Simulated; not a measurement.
**Stack of 1T-PtSe2 under alpha-Al2Se3 ferroelectric layer, shifted by a third of the diagonal in a perpendicular field**

Wanted: the out-of-plane response of the stack of 1T-PtSe2 under alpha-Al2Se3 ferroelectric layer, shifted by a third of the diagonal. A positive field points along +c.

Program: an electronic-structure code. Level of theory: plane-wave DFT, PBE-D3(BJ), built-in PAW. Results are calculated unless marked as measured.

### 1. The starting structure

The cell holds 8 atoms: 5 Se, 1 Pt and 2 Al. Cell: a = 3.770 Å, b = 3.770 Å, c = 54.980 Å, α = 90.0°, β = 90.0°, γ = 120.0°. Regions: layer 1: 1T-PtSe2, 3 atoms (2 Se and 1 Pt); layer 2: alpha-Al2Se3 ferroelectric layer, 5 atoms (3 Se and 2 Al). Vacuum lies along c.

### 2. Relaxation

The starting cell is a guess, so the in-plane lattice and the atoms are relaxed first, with the slab cut off from its images along the normal.

input.yaml reads:

```yaml
crystal:
  lattice:
    - [3.77, 0.0, 0.0]
    - [-1.885, 3.2649157723, 0.0]
    - [0.0, 0.0, 54.9798362535]
  atoms:
    - { symbol: Se, position: [0.6666666667, 0.3333333333, 0.391052456] }
    - { symbol: Pt, position: [0.0, 0.0, 0.4116756331] }
    - { symbol: Se, position: [0.3333333333, 0.6666666667, 0.4322988101] }
    - { symbol: Se, position: [0.3333333333, 0.6666666667, 0.4886831178] }
    - { symbol: Al, position: [0.6666666667, 0.3333333333, 0.5117822567] }
    - { symbol: Se, position: [0.6666666667, 0.3333333333, 0.5556165087] }
    - { symbol: Al, position: [0.0, 0.0, 0.586211936] }
    - { symbol: Se, position: [0.3333333333, 0.6666666667, 0.608947544] }
  periodic: [true, true, false]
kpoints:
  mp_grid: { grid: [12, 12, 1] }
hamiltonian:
  xc: pbe
  dispersion: d3bj
scf:
  occupations: { method: fermi_dirac, width: 0.05 }
  convergence: { dr2_threshold: 1.0e-09 }
relax:
  f_tol: 0.004
  max_steps: 90
  cell: {}
output:
  write_potential: true
  write_density: true
  volumetric_format: npy
```

Started as:

```
> dft run input.yaml --threads 4 --pin off --max-ram 6144MiB --backend cpu --events-out ev --progress --plain --runs-dir out
```

Numbers of over 12 decimals in the logs are rounded to 6 here.

Log:

```text
Warning: relax.cell: scf.convergence.dr2_threshold = 1e-9 eV is looser than the 1.65592659599e-10 eV advised for a relaxation that steers and ends on the stress (1e-10 eV for each atom of the cell: 8, times the square of relax.cell.stress_2d_tol = 0.05 N/m over 22.0 Å (the atoms' height at the walk's start and 5 Å past either face), 2.275e-2 GPa, over a crystal's default 0.05). What an SCF threshold leaves in a stress goes as its square root, and in the free energy as the threshold itself, and one threshold admits the most on a small cell: [figures from the program's tests cut] Set scf.convergence.dr2_threshold to 1.65592659599e-10 eV or tighter. [rest of the remark cut]
Engine: dft, x86_64-unknown-linux-gnu
Pseudopotentials: kind: paw
Pseudopotential: Se, paw, valence charge 16, recommended cutoff 420 eV (normal), Se.paw
Pseudopotential: Pt, paw, valence charge 18, recommended cutoff 420 eV (normal), Pt.paw
Pseudopotential: Al, paw, valence charge 3, recommended cutoff 420 eV (normal), Al.paw
Functional definition: PBE
  parameter kappa = 0.804
  parameter beta = 0.066725
  exchange = pbe_x(kappa = kappa, mu = beta*pi^2/3)
  correlation = pbe_c(beta = beta)
Crystal: 8 atoms, lattice volume = 676.732 Å³
Basis set: ecut = 420 eV, 13275 PW (Γ), exchange–correlation on 54×54×750 points (8 copies of the dense FFT grid, shifted against one another)
Bands: 63, of which v1, the nominal top of the filled ones, is band 52 counted from 1 (51 counted from 0)
Symmetry: 6 space group operations
Space group: P3m1 (ITA 156), of the structure as read, at distance tolerance 8.8e-5 Å
k-points: 19 of 144 (time reversal used)
Non-local potential: Se, projectors of the file, l = 0: 2, l = 1: 2, l = 2: 3, l = 3: 1
Non-local potential: Pt, projectors of the file, l = 0: 3, l = 1: 2, l = 2: 2, l = 3: 1
Non-local potential: Al, projectors of the file, l = 0: 2, l = 1: 2, l = 2: 1
PAW form: soft (Blöchl's): semilocal exchange-correlation on the pseudo side does not see the compensation charge
PAW one-centre angular grid: Se, 590 points (default); XC on 64 Gauss nodes
PAW one-centre angular grid: Pt, 590 points (default); XC on 64 Gauss nodes
PAW one-centre angular grid: Al, 110 points (default); XC on 64 Gauss nodes
Initial density: superposition of atomic densities (neutral atoms: chi_scale 0, normalization atom), corrected by the library's trained network
Initial wavefunctions: pseudopotential atomic-orbital guess
Functional: x = pbe(κ = 0.804, μ = 0.219515), c = pbe(β = 0.066725)
SCF iter   1: F=—  HF=-40950.549214 eV  |F-HF|=—  |Δ(HF+E_count)|=         —  Δρ=1.74e-3  dr2=4.95e-1  ethr=1.77e-3  ⟨swp⟩=14.6  Hψ=7000  notcnv=0  defer=20
preconditioner: auto → Resta (q_TF=auto, 1.997 Å⁻¹)  ε∞=2.0  [insulator: Δε(μ)=0.983 eV  Ē_g=9.566 eV  σ=0.050 eV  W_gap=1.00  n_scr=88 (ndim 8)  ℏωp=9.7 eV  f_vac=0.718  D(μ)=0.00/eV (n_scr^D=0)  ε∞_Penn≈2.0  vacuum switching on, ρ_ref=6.6e-3 e/Å³]
SCF iter   2: F=—  HF=-40950.834245 eV  |F-HF|=—  |Δ(HF+E_count)|=   2.85e-1  Δρ=8.37e-3  dr2=3.05e1  ethr=4.76e-4  ⟨swp⟩=4.6  Hψ=2262  notcnv=0  defer=79  recentre
preconditioner: auto → LDOS  [metal: Δε(μ)=0.003 eV  Ē_g=9.556 eV  σ=0.050 eV  W_gap=0.01  n_scr=88 (ndim 8)  ℏωp=9.7 eV  f_vac=0.718  D(μ)=4.75/eV (n_scr^D=18)  β→1.0]
SCF iter   3: F=—  HF=-40950.520831 eV  |F-HF|=—  |Δ(HF+E_count)|=   3.13e-1  Δρ=1.34e-3  dr2=3.52e-1  ethr=4.76e-4  ⟨swp⟩=4.2  Hψ=2131  notcnv=0  defer=70
SCF iter   4: F=—  HF=-40950.497801 eV  |F-HF|=—  |Δ(HF+E_count)|=   2.30e-2  Δρ=8.53e-4  dr2=1.35e-1  ethr=3.38e-4  ⟨swp⟩=2.4  Hψ=1914  notcnv=0  defer=90
SCF iter   5: F=—  HF=-40950.490045 eV  |F-HF|=—  |Δ(HF+E_count)|=   7.76e-3  Δρ=4.43e-4  dr2=5.07e-2  ethr=1.30e-4  ⟨swp⟩=3.0  Hψ=1642  notcnv=0  defer=91
SCF iter   6: F=—  HF=-40950.487280 eV  |F-HF|=—  |Δ(HF+E_count)|=   2.77e-3  Δρ=3.27e-4  dr2=3.27e-2  ethr=4.87e-5  ⟨swp⟩=2.1  Hψ=1587  notcnv=0  defer=95
SCF iter   7: F=—  HF=-40950.485941 eV  |F-HF|=—  |Δ(HF+E_count)|=   1.34e-3  Δρ=2.62e-4  dr2=1.79e-2  ethr=3.15e-5  ⟨swp⟩=2.0  Hψ=1745  notcnv=0  defer=100
SCF iter   8: F=—  HF=-40950.485083 eV  |F-HF|=—  |Δ(HF+E_count)|=   8.58e-4  Δρ=1.83e-4  dr2=1.14e-2  ethr=1.72e-5  ⟨swp⟩=1.9  Hψ=1356  notcnv=0  defer=100
SCF iter   9: F=—  HF=-40950.483915 eV  |F-HF|=—  |Δ(HF+E_count)|=   1.17e-3  Δρ=8.05e-5  dr2=1.60e-3  ethr=1.10e-5  ⟨swp⟩=2.1  Hψ=1499  notcnv=0  defer=100
SCF iter  10: F=—  HF=-40950.483700 eV  |F-HF|=—  |Δ(HF+E_count)|=   2.15e-4  Δρ=3.31e-5  dr2=3.02e-5  ethr=1.54e-6  ⟨swp⟩=2.5  Hψ=1650  notcnv=0  defer=103
SCF iter  11: F=—  HF=-40950.483691 eV  |F-HF|=—  |Δ(HF+E_count)|=   9.53e-6  Δρ=1.76e-5  dr2=5.29e-6  ethr=2.91e-8  ⟨swp⟩=3.9  Hψ=2072  notcnv=0  defer=103
SCF iter  12: F=—  HF=-40950.483653 eV  |F-HF|=—  |Δ(HF+E_count)|=   3.76e-5  Δρ=6.38e-6  dr2=2.39e-7  ethr=5.09e-9  ⟨swp⟩=3.3  Hψ=2048  notcnv=0  defer=103
SCF iter  13: F=—  HF=-40950.483654 eV  |F-HF|=—  |Δ(HF+E_count)|=   1.27e-6  Δρ=2.04e-6  dr2=5.13e-8  ethr=2.30e-10  ⟨swp⟩=3.5  Hψ=2246  notcnv=0  defer=103
SCF iter  14: F=—  HF=-40950.483655 eV  |F-HF|=—  |Δ(HF+E_count)|=   1.38e-7  Δρ=7.58e-7  dr2=6.36e-9  ethr=4.93e-11  ⟨swp⟩=3.1  Hψ=1880  notcnv=0  defer=103
SCF iter  15: F=—  HF=-40950.483655 eV  |F-HF|=—  |Δ(HF+E_count)|=   9.71e-9  Δρ=3.68e-7  dr2=4.13e-9  ethr=6.11e-12  ⟨swp⟩=3.1  Hψ=1964  notcnv=0  defer=103
SCF iter  16: F=—  HF=-40950.483655 eV  |F-HF|=—  |Δ(HF+E_count)|=  2.91e-10  Δρ=2.18e-7  dr2=1.34e-9  ethr=3.97e-12  ⟨swp⟩=2.7  Hψ=1586  notcnv=0  defer=103
SCF iter  17: F=-40950.483655 eV  HF=-40950.483655 eV  |F-HF|=1.63e-9  |Δ(HF+E_count)|=  4.37e-11  Δρ=1.04e-7  dr2=9.99e-11  ethr=1.00e-12  ⟨swp⟩=10.9  Hψ=7359  notcnv=0
SCF 1 converged in 17 iterations: F = -40950.483655 eV  dr2 = 9.99e-11
  greatest PAW one-centre occupation: 1.000 electrons in one spin orbital (limit 2), on the Pt atom at site 1 (counted from 0), in its partial waves of l = 0
relax step   1: F+E_penalty+E_count = -40950.48365458 eV  Δ(F+E_penalty+E_count) = +0.000e0 eV  max|allowed force component| = 1.933e0 eV/Å  Δτ_max = 0.0000 Å  P = +1.854 N/m  Ω = 676.732 Å³  fix = [c, alpha, beta]  reactions: c +0.000 N/m  (17 SCF iters, accepted)
Crystal: 8 atoms, lattice volume = 676.318 Å³
Basis set: ecut = 420 eV, 13263 PW (Γ), exchange–correlation on 54×54×750 points (8 copies of the dense FFT grid, shifted against one another)
Initial density: handed on by an earlier stage of this run
Initial wavefunctions: those handed on with the density
iter 1 solved again at ethr=9.93e-5 eV; its pass at ethr=3.10e-3 eV (dr2=1.03e-1 eV) is discarded
[...]
relax step   7: F+E_penalty+E_count = -40951.08423358 eV  Δ(F+E_penalty+E_count) = -5.559e-4 eV  max|allowed force component| = 8.432e-3 eV/Å  Δτ_max = 0.0116 Å  P = +0.017 N/m  Ω = 660.894 Å³  energy of the carried Pulay correction = +6.814e-4 eV  fix = [c, alpha, beta]  reactions: c +0.000 N/m  (10 SCF iters, accepted)
[...]
relax step   8: F+E_penalty+E_count = -40951.08421998 eV  Δ(F+E_penalty+E_count) = +1.360e-5 eV  max|allowed force component| = 2.432e-2 eV/Å  Δτ_max = 0.0036 Å  P = -0.011 N/m  Ω = 661.025 Å³  energy of the carried Pulay correction = +6.757e-4 eV  fix = [c, alpha, beta]  (9 SCF iters, rejected (line search))
[...]
relax step   9: F+E_penalty+E_count = -40951.08424080 eV  Δ(F+E_penalty+E_count) = -7.217e-6 eV  max|allowed force component| = 7.784e-4 eV/Å  Δτ_max = 0.0017 Å  P = +0.003 N/m  Ω = 660.954 Å³  energy of the carried Pulay correction = +6.788e-4 eV  fix = [c, alpha, beta]  reactions: c +0.000 N/m  (9 SCF iters, accepted)
Basis set: ecut = 420 eV, 13023 PW (Γ), exchange–correlation on 50×50×750 points (8 copies of the dense FFT grid, shifted against one another)
Initial wavefunctions: pseudopotential atomic-orbital guess (no wavefunctions were taken with the density)
iter 1 solved again at ethr=6.49e-7 eV; its pass at ethr=3.10e-3 eV (dr2=6.75e-4 eV) is discarded
SCF iter   1: F=—  HF=-40951.083746 eV  |F-HF|=—  |Δ(HF+E_count)|=         —  Δρ=1.42e-5  dr2=2.33e-7  ethr=6.49e-7  ⟨swp⟩=6.2  Hψ=11698  notcnv=0
eigensolver tolerance schedule: the retry pair's looser diagonalisation over-reported the residual by 2900.89 of it (diagonalisation noise at 1.55 of the residual, at the tolerance the schedule requests for it); recorded, not acted on — ethr = c·dr2/N_el stays at c = 1.0e-1
preconditioner: auto → Resta (q_TF=auto, 2.005 Å⁻¹)  ε∞=2.0  [insulator: Δε(μ)=0.487 eV  Ē_g=9.567 eV  σ=0.050 eV  W_gap=0.98  n_scr=88 (ndim 8)  ℏωp=9.8 eV  f_vac=0.710  D(μ)=0.04/eV (n_scr^D=0)  ε∞_Penn≈2.0  vacuum switching on, ρ_ref=6.6e-3 e/Å³]
SCF iter   2: F=—  HF=-40951.083614 eV  |F-HF|=—  |Δ(HF+E_count)|=   1.32e-4  Δρ=7.42e-6  dr2=1.46e-7  ethr=2.24e-10  ⟨swp⟩=5.2  Hψ=3911  notcnv=0
SCF iter   3: F=—  HF=-40951.083614 eV  |F-HF|=—  |Δ(HF+E_count)|=   9.39e-8  Δρ=3.70e-6  dr2=2.97e-7  ethr=1.41e-10  ⟨swp⟩=2.9  Hψ=2474  notcnv=0
SCF iter   4: F=—  HF=-40951.083614 eV  |F-HF|=—  |Δ(HF+E_count)|=   9.91e-9  Δρ=1.54e-6  dr2=2.57e-8  ethr=1.41e-10  ⟨swp⟩=2.8  Hψ=1639  notcnv=0
SCF iter   5: F=—  HF=-40951.083614 eV  |F-HF|=—  |Δ(HF+E_count)|=   3.09e-9  Δρ=7.16e-7  dr2=1.35e-8  ethr=2.47e-11  ⟨swp⟩=2.9  Hψ=1768  notcnv=0
SCF iter   6: F=—  HF=-40951.083614 eV  |F-HF|=—  |Δ(HF+E_count)|=  5.97e-10  Δρ=3.47e-7  dr2=1.46e-9  ethr=1.30e-11  ⟨swp⟩=2.8  Hψ=1638  notcnv=0
SCF iter   7: F=-40951.083614 eV  HF=-40951.083614 eV  |F-HF|=6.40e-10  |Δ(HF+E_count)|=  5.97e-10  Δρ=1.94e-7  dr2=9.56e-11  ethr=1.00e-12  ⟨swp⟩=18.8  Hψ=8674  notcnv=0
SCF 10 converged in 7 iterations: F = -40951.083614 eV  dr2 = 9.56e-11
relax step  10: F+E_penalty+E_count = -40951.08361384 eV  Δ(F+E_penalty+E_count) = +6.270e-4 eV  max|allowed force component| = 8.245e-4 eV/Å  Δτ_max = 0.0000 Å  P = -0.001 N/m  Ω = 660.954 Å³  fix = [c, alpha, beta]  reactions: c -0.000 N/m  stress off target by 1.11e-3 N/m on what of the cell is left free  SCF on the basis re-selected at this cell (its energy is not comparable with the rows above)  (7 SCF iters)
basis re-selected at this cell: Δ(F+E_penalty+E_count) = +6.270e-4 eV, ΔP = -0.004 N/m vs the last step (what re-selecting the basis moved, of the pressure what is left beyond the Pulay correction that the steps carried, after the strain that the cell walked since its last selection, with what the two solves' SCF thresholds leave and, on support functions, any second-order correction that the steps lacked; it is no measure of the basis error at this ecutwfc). The dense FFT grid was sized anew with the basis: this SCF ran on 25×25×375 points, the steps before it on 27×27×375, so part of this shift can come from that change (see relax.cell in the input reference). [rest of the remark cut]
WARN: The input density's exchange-correlation potential varies sharply where the density is thin. Do not read a vacuum level from v_tot or v_xc, or from such a field of the output density. On a cell that repeats whose density bears no net charge and no dipole along the vacuum's axis use v_es (v_loc + v_h of the components); under efield.dipole_correction with no amplitude use v_es + v_field, which holds any external [...]
SCF converged after 7 iterations
Free energy (F): -40951.083614 eV
Harris-Foulkes:  -40951.083614 eV  (|F-HF|=6.40e-10)
Internal energy: -40951.082998 eV  (E = F + TS)
E sigma→0 (E₀):  -40951.083306 eV
Entropy (-TS):   -0.000615 eV (-0.077 meV/atom)
Fermi energy:    -5.324968 eV
--- Per-component energies (eV) ---
  E_band       = -3729.996994
  E_kinetic    = 1278.565044
  E_local      = -710240.784371  (includes V_loc(G=0)·N_el)
  E_nonlocal   = -2759.740172
  E_hartree    = 354023.257599
  E_xc         = -863.762406
  E_vxc        = -853.586089  (∫ρ·V_xc dr)
  E_paw        = -19944.865408  (= ΣΔE_a)
  E_vpaw       = 799.033646  (= ΣTr[D̂ρ^β])
  E_aug_tail   = -0.002765  (compensation charges beyond the density's cutoff)
  E_ewald      = 337558.689371
  E_disp       = -2.439891  (pairwise vdW)
  E_smearing   = -0.000615  (= −TS)
  E_closure    = 0.000000  (closes the sum)
  Σ components = -40951.083614   (vs F -40951.083614, Δ=0.00e0)
--- Forces (eV/Å), atoms counted from 1 ---
  atom   1  Se     0.00000000     0.00000000    -0.00082384
  atom   2  Pt     0.00000000    -0.00000000    -0.00069553
  atom   3  Se     0.00000000    -0.00000000    -0.00029708
  atom   4  Se     0.00000000    -0.00000000     0.00011380
  atom   5  Al     0.00000000     0.00000000     0.00027494
  atom   6  Se     0.00000000    -0.00000000     0.00019107
  atom   7  Al     0.00000000    -0.00000000     0.00042592
  atom   8  Se     0.00000000     0.00000000     0.00081620
  max |Σ_I F_I| component: 5.49e-6 eV/Å
--- 2D stress c σ (N/m, compression-positive) ---
       -0.001111       0.000000      -0.000000
        0.000000      -0.001111      -0.000000
       -0.000000      -0.000000      -0.000000
  P = ½ c Tr σ = -0.0011 N/m
--- Band table (eV; the first three rows and the last of 19) ---
  k-point 0: bands = [... 48 lower, -6.0633, -6.0633, -5.6179, -5.6179, -3.6578, -3.5387, -3.5387, -2.4195, ... 7 higher]
  k-point 1: bands = [... 48 lower, -6.4225, -6.2601, -5.9704, -5.5761, -4.0331, -3.6516, -3.2288, -2.0602, ... 7 higher]
  k-point 2: bands = [... 48 lower, -6.5862, -6.5577, -6.4140, -5.6066, -4.8500, -3.8554, -2.7916, -2.0867, ... 7 higher]
  k-point 18: bands = [... 48 lower, -7.6369, -7.4693, -7.4088, -6.0631, -4.7287, -4.6899, -3.5432, -2.4284, ... 7 higher]
  the weakly bound empty levels are not read free of the cell's end (no_gap_told)
--- Relaxed structure (9 steps of the walk, 7 accepted, 1 SCFs on fresh bases) ---
  F+E_penalty+E_count = -40951.08361384 eV   max|allowed force component| = 8.245e-4 eV/Å   (the final SCF, on the basis selected at the relaxed cell)
  cell:  # Å, volume = 660.9539 Å³
    - [3.725792, 0, 0]
    - [-1.862896, 3.226630, 0]
    - [0, 0, 54.9798362535]
  atoms:
    - { symbol: Se, position: [0.666667, 0.333333, 0.381491] }
    - { symbol: Pt, position: [-1.1758730862223736e-17, 0, 0.405386] }
    - { symbol: Se, position: [0.333333, 0.666667, 0.429229] }
    - { symbol: Se, position: [0.333333, 0.666667, 0.496153] }
    - { symbol: Al, position: [0.666667, 0.333333, 0.517056] }
    - { symbol: Se, position: [0.666667, 0.333333, 0.559088] }
    - { symbol: Al, position: [2.7490789185444182e-18, 0, 0.587682] }
    - { symbol: Se, position: [0.333333, 0.666667, 0.610183] }
```

Elapsed: 9.2 min, on 4 threads of Intel Xeon at 2.50GHz (Skylake/Cascade Lake), shared host; peak memory 1.7 GiB; 28 min of CPU time.

Step by step:

| step | energy less that of the first step (eV) | largest force component (eV/Å) | volume (Å³) |
| --- | --- | --- | --- |
| 1 | 0.0000 | 1.9330 | 676.73 |
| 2 | -0.4669 | 0.5267 | 676.32 |
| 3 | -0.5732 | 0.2529 | 672.84 |
| 4 | -0.5940 | 0.1112 | 667.71 |
| 5 | -0.6000 | 0.0559 | 661.33 |
| 6 | -0.5965 | 0.2638 | 661.14 |
| 7 | -0.6006 | 0.0084 | 660.89 |
| 8 | -0.6006 | 0.0243 | 661.03 |
| 9 | -0.6006 | 0.0008 | 660.95 |
| 10* | -0.6000 | 0.0008 | 660.95 |

Relaxation steps marked * repeat the geometry before them on a plane-wave basis chosen anew for their cell, so energy and pressure can jump there. Relaxation steps 6, 8 were tried and not accepted.

The run keeps the 6 symmetry operations that it works with, so distortions that break them were not tested.

| cell as run | before | after | change |
| --- | --- | --- | --- |
| a (Å) | 3.770 | 3.726 | -1.2 % |
| b (Å) | 3.770 | 3.726 | -1.2 % |

The atoms that moved most (Å, along periodic axes as changes of fractional coordinates times the final cell, across vacuum about the mean position):

| atom | dx | dy | dz | length |
| --- | --- | --- | --- | --- |
| Se1 | 0.000 | 0.000 | -0.526 | 0.526 |
| Se4 | 0.000 | 0.000 | 0.411 | 0.411 |
| Pt2 | 0.000 | 0.000 | -0.346 | 0.346 |
| Al5 | 0.000 | 0.000 | 0.290 | 0.290 |
| Se6 | 0.000 | 0.000 | 0.191 | 0.191 |
| Se3 | 0.000 | 0.000 | -0.169 | 0.169 |
| Al7 | 0.000 | 0.000 | 0.081 | 0.081 |
| Se8 | 0.000 | 0.000 | 0.068 | 0.068 |

Numbers from this step:

```
energy at zero smearing : -40951.0833 eV
```

The lattice constant a goes from 3.770 to 3.726 Å.

(Continued in part 2 of 2.)

[Logs are printed without paths, hosts, clocks, repeated set-up lines and the standing remarks that a program may print on its own settings, such as how far it seeks lower states.]

[Hosts, paths, dates, database ids (printed as entryN), source tags and the programs' standing remarks are cut or masked in the printed files.]

[Maps of the electrostatic potential energy from the program leave out the sawtooth potential of an applied field or a dipole correction, so their vacuum need not be flat; planar profiles and work functions include it.]
